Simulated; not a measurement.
## How Tl absorbs and reflects light

Aim: the dielectric function of Tl, and the optical constants that follow from it.

Method: DFT, PBE, plane-wave PAW, default files, scalar-relativistic, independent-particle optical response without local fields.

**1. The starting structure**

The structure is hexagonal, space group P6_3/mmc (No. 194). Conventional cell: a = 3.456 Å, b = 3.456 Å, c = 5.525 Å, α = 90.00°, β = 90.00°, γ = 120.00°. Nearest to Tl lie 12 Tl at 3.41 to 3.46 Å.

**2. Ground state and bands**

First the ground state: is it a metal or has it a gap?

This step: DFT, PBE, plane-wave PAW, default files, scalar-relativistic, ground state.

The input, input.yaml:

```yaml
crystal:
  lattice:
    - [3.456, 0.0, 0.0]
    - [-1.728, 2.9929837955, 0.0]
    - [0.0, 0.0, 5.525]
  atoms:
    - { symbol: Tl, position: [0.6666666667, 0.3333333333, 0.75] }
    - { symbol: Tl, position: [0.3333333333, 0.6666666667, 0.25] }
kpoints:
  mp_grid: { grid: [7, 7, 4] }
  band_path:
    path:
      - [[0.0, 0.0, 0.0], [0.5, 0.0, 0.0], [0.33333333, 0.33333333, 0.0], [0.0, 0.0, 0.0], [0.0, 0.0, 0.5], [0.5, 0.0, 0.5], [0.33333333, 0.33333333, 0.5], [0.0, 0.0, 0.5]]
      - [[0.5, 0.0, 0.5], [0.5, 0.0, 0.0]]
      - [[0.33333333, 0.33333333, 0.0], [0.33333333, 0.33333333, 0.5]]
    npoints: 6
scf:
  occupations: { method: fermi_dirac, width: 0.05 }
  n_extra_bands: 6
hamiltonian:
  xc: pbe
  pseudopotentials: { kind: paw }
output:
  forces: true
  stress: true
  populations: true
  write_bands: true
  write_density: true
  write_potential: true
  elf: true
  volumetric_format: npy
```

Run with:

```bash
$ dft run input.yaml --threads 4 --pin off --max-ram 8192MiB --backend cpu --events-out ev --progress --plain --runs-dir out
```

Numbers of over 12 decimals in the logs are rounded to 6 here.

The program printed:

```text
scf.n_extra_bands = 6 over 13 filled bands (N_el = 26.0): the run solves 19 bands
Engine: dft, aarch64-unknown-linux-gnu
Pseudopotentials: kind: paw
Pseudopotential: Tl, paw, valence charge 13, recommended cutoff 420 eV (normal), Tl.paw
Functional definition: PBE
  parameter kappa = 0.804
  parameter beta = 0.066725
  exchange = pbe_x(kappa = kappa, mu = beta*pi^2/3)
  correlation = pbe_c(beta = beta)
Crystal: 2 atoms, lattice volume = 57.149 Å³
Basis set: ecut = 420 eV, 1105 PW (Γ), exchange–correlation on 48×48×80 points (8 copies of the dense FFT grid, shifted against one another)
Bands: 19, of which v1, the nominal top of the filled ones, is band 13 counted from 1 (12 counted from 0)
Symmetry: 24 space group operations
Space group: P63/mmc (ITA 194), of the structure as read, at distance tolerance 3.9e-5 Å
k-points: 24 of 196
Non-local potential: Tl, projectors of the file, l = 0: 2, l = 1: 2, l = 2: 2, l = 3: 1
PAW form: soft (Blöchl's): semilocal exchange-correlation on the pseudo side does not see the compensation charge
PAW one-centre angular grid: Tl, 590 points (default); XC on 64 Gauss nodes
Initial density: superposition of atomic densities (neutral atoms: chi_scale 0, normalization atom), corrected by the library's trained network
Initial wavefunctions: pseudopotential atomic-orbital guess
Functional: x = pbe(κ = 0.804, μ = 0.219515), c = pbe(β = 0.066725)
SCF iter   1: F=—  HF=-22888.189979 eV  |F-HF|=—  |Δ(HF+E_count)|=         —  Δρ=1.31e-3  dr2=1.51e-3  ethr=1.77e-3  ⟨swp⟩=6.4  Hψ=2408  notcnv=0  defer=2
preconditioner: auto → Resta (q_TF=auto, 2.393 Å⁻¹)  ε∞=3.7  [insulator: Δε(μ)=0.162 eV  Ē_g=15.256 eV  σ=0.050 eV  W_gap=0.52  n_scr=22 (ndim 8)  ℏωp=25.0 eV  f_vac=0.000  D(μ)=1.96/eV (n_scr^D=22)  ε∞_Penn≈3.7]
SCF iter   2: F=—  HF=-22888.188158 eV  |F-HF|=—  |Δ(HF+E_count)|=   1.82e-3  Δρ=8.22e-4  dr2=5.80e-4  ethr=5.80e-6  ⟨swp⟩=2.5  Hψ=899  notcnv=0  defer=3
SCF iter   3: F=—  HF=-22888.188082 eV  |F-HF|=—  |Δ(HF+E_count)|=   7.63e-5  Δρ=1.42e-4  dr2=9.77e-6  ethr=2.23e-6  ⟨swp⟩=2.5  Hψ=737  notcnv=0  defer=3
SCF iter   4: F=—  HF=-22888.188078 eV  |F-HF|=—  |Δ(HF+E_count)|=   3.41e-6  Δρ=4.92e-5  dr2=7.57e-7  ethr=3.76e-8  ⟨swp⟩=2.1  Hψ=700  notcnv=0  defer=3
iter 5 did not close the SCF: its close was put off for the readings that it lacked (scf_convergence_deferred on its scf_iter line)
SCF iter   5: F=-22888.188079 eV  HF=-22888.188079 eV  |F-HF|=2.46e-8  |Δ(HF+E_count)|=   4.56e-7  Δρ=1.04e-5  dr2=4.45e-8  ethr=2.91e-9  ⟨swp⟩=2.0  Hψ=743  notcnv=0  defer=3
SCF iter   6: F=-22888.188079 eV  HF=-22888.188079 eV  |F-HF|=7.42e-10  |Δ(HF+E_count)|=   6.99e-9  Δρ=2.35e-6  dr2=1.87e-9  ethr=1.71e-10  ⟨swp⟩=7.6  Hψ=2715  notcnv=0
SCF 1 converged in 6 iterations: F = -22888.188079 eV  dr2 = 1.87e-9
  greatest PAW one-centre occupation: 0.962 electrons in one spin orbital (limit 2), on the Tl atom at site 1 (counted from 0), in its partial waves of l = 2
NSCF: frozen V_eff on 57 k-points
SCF converged after 6 iterations
Free energy (F): -22888.188079 eV
Harris-Foulkes:  -22888.188079 eV  (|F-HF|=7.42e-10)
Internal energy: -22888.172921 eV  (E = F + TS)
E sigma→0 (E₀):  -22888.180500 eV
Entropy (-TS):   -0.015158 eV (-7.579 meV/atom)
Fermi energy:    10.461111 eV
--- Per-component energies (eV) ---
  E_band       = 16.368647
  E_kinetic    = 667.966759
  E_local      = -1747.347977  (includes V_loc(G=0)·N_el)
  E_nonlocal   = 634.297710
  E_hartree    = 645.848456
  E_xc         = -461.884530
  E_vxc        = -284.867839  (∫ρ·V_xc dr)
  E_paw        = -20328.243242  (= ΣΔE_a)
  E_vpaw       = -545.375286  (= ΣTr[D̂ρ^β])
  E_aug_tail   = 0.000067  (compensation charges beyond the density's cutoff)
  E_ewald      = -2298.810164
  E_smearing   = -0.015158  (= −TS)
  E_closure    = 0.000000  (closes the sum)
  Σ components = -22888.188079   (vs F -22888.188079, Δ=0.00e0)
--- Forces (eV/Å), atoms counted from 1 ---
  atom   1  Tl     0.00000000    -0.00000000     0.00000000
  atom   2  Tl     0.00000000     0.00000000     0.00000000
  max |Σ_I F_I| component: 6.94e-18 eV/Å
--- Stress (GPa, compression-positive) ---
        2.853207       0.000000       0.000000
        0.000000       2.853207       0.000000
        0.000000       0.000000       4.186830
  P = ⅓ Tr σ = 3.2977 GPa (32.977 kbar)
--- Band table (eV; the first three rows and the last of 24) ---
  k-point 0: bands = [... 9 lower, -0.6987, 0.3806, 5.3202, 7.5731, 18.4075, 18.4075, 20.4922, 20.4922, ... 2 higher]
  k-point 1: bands = [... 9 lower, -0.7216, 0.7274, 3.6101, 9.9627, 18.0938, 18.6775, 18.6775, 20.1698, ... 2 higher]
  k-point 2: bands = [... 9 lower, -0.8047, 1.8140, 1.8140, 13.7776, 13.7776, 19.3889, 19.3889, 19.3889, ... 2 higher]
  k-point 23: bands = [... 9 lower, -0.6707, 5.9556, 5.9556, 9.5412, 9.5412, 11.3718, 11.3718, 17.7305, ... 2 higher]
--- Löwdin populations: 2 sites ---
  site symbol       q [e]
     0     Tl     12.9808
     1     Tl     12.9808
  spilling = 0.001477 (of n_electrons = 26.000000)
```

It took 0.91 s on 4 threads of Arm Neoverse V1, shared host; peak memory 0.28 GiB; 3.1 s of CPU time.

In the SCF lines HF is the Harris–Foulkes energy and dr2 the Hartree energy of the density residual, in eV; the loop may stop once dr2 is under the threshold and the program's other checks hold. Hψ counts applications of the Hamiltonian.

This step gave:

| Property | Result |
| --- | --- |
| free energy | -22888.1881 eV |
| Fermi energy | 10.46 eV |
| electrons | 26 |
| symmetry operations | 24 |
| pressure | 3.298 GPa |
| volume | 57.15 Å³ |
| gap on the path | 0 eV |

There are states at the Fermi level within the smearing, so the occupations stay smeared and the carriers get a Drude term. The cell is left with a pressure of 3.3 GPa, as it stands unrelaxed at this level.

Electronic bands along the path, in eV, zero at the Fermi level; # counts the bands kept:

```
    point     #10     #11    #12    #13    #14   #15    #16    #17
        Γ  -11.16  -10.08  -5.14  -2.89   7.95  7.95  10.03  10.03
  halfway  -11.13   -8.86  -4.38  -1.45   1.77  5.30   5.46   7.92
        M  -11.09   -5.81  -4.72  -0.72   0.49  1.30   3.75   3.85
  halfway  -11.13   -5.52  -4.50  -0.72   0.95  1.76   1.97   3.81
        K  -11.15   -4.63  -4.63  -1.34   1.75  1.75   2.78   3.08
  halfway  -11.13   -8.45  -4.14  -1.00   1.71  2.53   6.15   7.21
        Γ  -11.16  -10.08  -5.14  -2.89   7.95  7.95  10.03  10.03
  halfway  -11.18   -9.73  -6.85  -0.50   7.63  8.22   8.22   9.71
        A  -11.27   -8.65  -8.65   3.32   3.32  8.93   8.93   8.93
  halfway  -11.25   -7.44  -7.44   2.39   2.39  4.86   4.86   6.88
        L  -11.11   -4.75  -4.75  -2.31  -2.31  5.53   5.53   6.11
  halfway  -11.13   -4.51  -4.51  -1.84  -1.84  2.52   2.52   7.04
        H  -11.15   -4.11  -4.11  -0.95  -0.95  0.18   0.18   7.62
  halfway  -11.18   -7.05  -7.05   2.06   2.06  4.22   4.22   5.58
        A  -11.27   -8.65  -8.65   3.32   3.32  8.93   8.93   8.93
jump to L  -11.11   -4.75  -4.75  -2.31  -2.31  5.53   5.53   6.11
  halfway  -11.10   -5.52  -4.49  -2.11  -0.79  3.41   4.29   5.35
        M  -11.09   -5.81  -4.72  -0.72   0.49  1.30   3.75   3.85
jump to K  -11.15   -4.63  -4.63  -1.34   1.75  1.75   2.78   3.08
  halfway  -11.17   -4.40  -4.40  -0.94   0.03  0.03   1.72   5.44
        H  -11.15   -4.11  -4.11  -0.95  -0.95  0.18   0.18   7.62
```

The electronic bands as a text plot (rows in eV, shown from -8.0 to 6.5 only):

```
    6.2 | **  *      *   ** **   *     ** **      *      *     *
    5.6 |   **     *    *            *   **        ***   **
    5.0 |                         *   ***  *             *
    4.4 |     **      ***  *                       **     **  *
    3.8 |  *   ****** **   *                *              ***
    3.2 |     *     **             ***               **** *
    2.6 |         * **** **           *           *        * *
    2.0 |   **     ***** **       *                **         *
    1.4 |      **** *                        *  **          ** *
    0.8 |      *****  ***        *            *             * * *
    0.2 |               *              **      *  *
   -0.4 |     * ****  **        *                          **  **
   -1.0 |      *    **   **                   ****        *  ** *
   -1.7 |   **                           *   *           * *
   -2.3 |  *               *   *          ***            **
   -2.9 |**                 ***
   -3.5 |               *
   -4.1 |     **      ** **                  ***               **
   -4.7 |  ***  ******     *              ***   **       ******
   -5.3 |**        **       ****         *               **
   -5.9 |       ***   **                          *        **
   -6.5 |      *                       **
   -7.1 |               *       *                  **
   -7.7 |     *                  *    *              *
         Γ      M    K        Γ   A       L    H       A|L M|K  H
```

Electrostatic potential energy in the ac plane at fractional y = 0.333, with atoms of Tl within 0.2 Å of it. With pseudopotentials it is smooth inside the atoms' cores, unlike the true potential.

Values in eV, 22 rows by 14 columns, each cell a mean:
```
 12  12  13  12  12  11  10   7   5   4   4   6   9  10
 11  12  13  12  11   9   6  -1  -9 -13 -11  -4   3   8
  9  11  12  12  10   7  -1 -18 -28 -32 -30 -22  -9   3
  7  11  12  11   9   3 -13 -32 -36 -35 -36 -34 -22  -4
  6  10  11  11   8  -1 -21 -36 -34 -31 -32 -36 -30 -10
  6  10  11  11   8  -1 -21 -36 -34 -30 -32 -36 -30 -11
  7  10  12  11   8   1 -15 -34 -36 -34 -35 -35 -25  -6
  9  11  12  12  10   6  -4 -22 -31 -34 -33 -26 -12   2
 11  12  12  12  11   9   5  -4 -12 -17 -15  -7   1   7
 12  12  13  12  12  11   9   6   3   1   2   5   8  10
 12  12  12  12  12  12  11  10   9   9   9  10  11  11
 12  11  11  11  11  12  12  12  12  12  12  12  12  12
 10  10   9   9  10  11  12  12  12  12  12  12  12  11
  8   7   6   6   8  10  11  12  13  13  13  12  12  10
  6   4   2   3   5   8  10  12  12  13  13  12  11   9
  4   0  -2  -1   3   7   9  11  12  13  13  12  10   8
  4   0  -3  -2   3   6   9  11  12  13  12  12  10   8
  6   3   1   1   4   7  10  12  12  13  13  12  11   9
  8   6   5   6   7   9  11  12  13  13  13  12  11  10
 10   9   9   9  10  11  12  12  12  13  13  12  12  11
 11  11  11  11  11  12  12  12  12  12  12  12  12  12
 12  12  12  12  12  12  11  11  10  10  10  11  11  12
```
Atoms in or near the plane, at fractional coordinates: Tl at (0.67, 0.75).

ELF in the ac plane at fractional y = 0.333, with atoms of Tl within 0.2 Å of it. It is the smooth field of the valence electrons, not physical close to the nuclei.

Ten even steps from '0' (0.01) to '9' (0.40), each cell a mean:
```
43333467888765
54334679999987
64346799877998
75446897311599
75447994000279
75447994000279
75447896200489
75346899756898
54335689999987
43333567888775
33333345666654
45554333444333
66776543333334
77887654333346
78988764333456
89998765333467
89998765333467
88998764333457
78887654333356
67776543333345
45555433343333
33333345565543
```
Atoms in or near the plane, at fractional coordinates: Tl at (0.67, 0.75).

[end of part 1 of 2]

[Logs are printed without paths, hosts, clocks, repeated set-up lines and the standing remarks that a program may print on its own settings, such as how far it seeks lower states.]

[Hosts, paths, dates, database ids (printed as entryN), source tags and the programs' standing remarks are cut or masked in the printed files.]
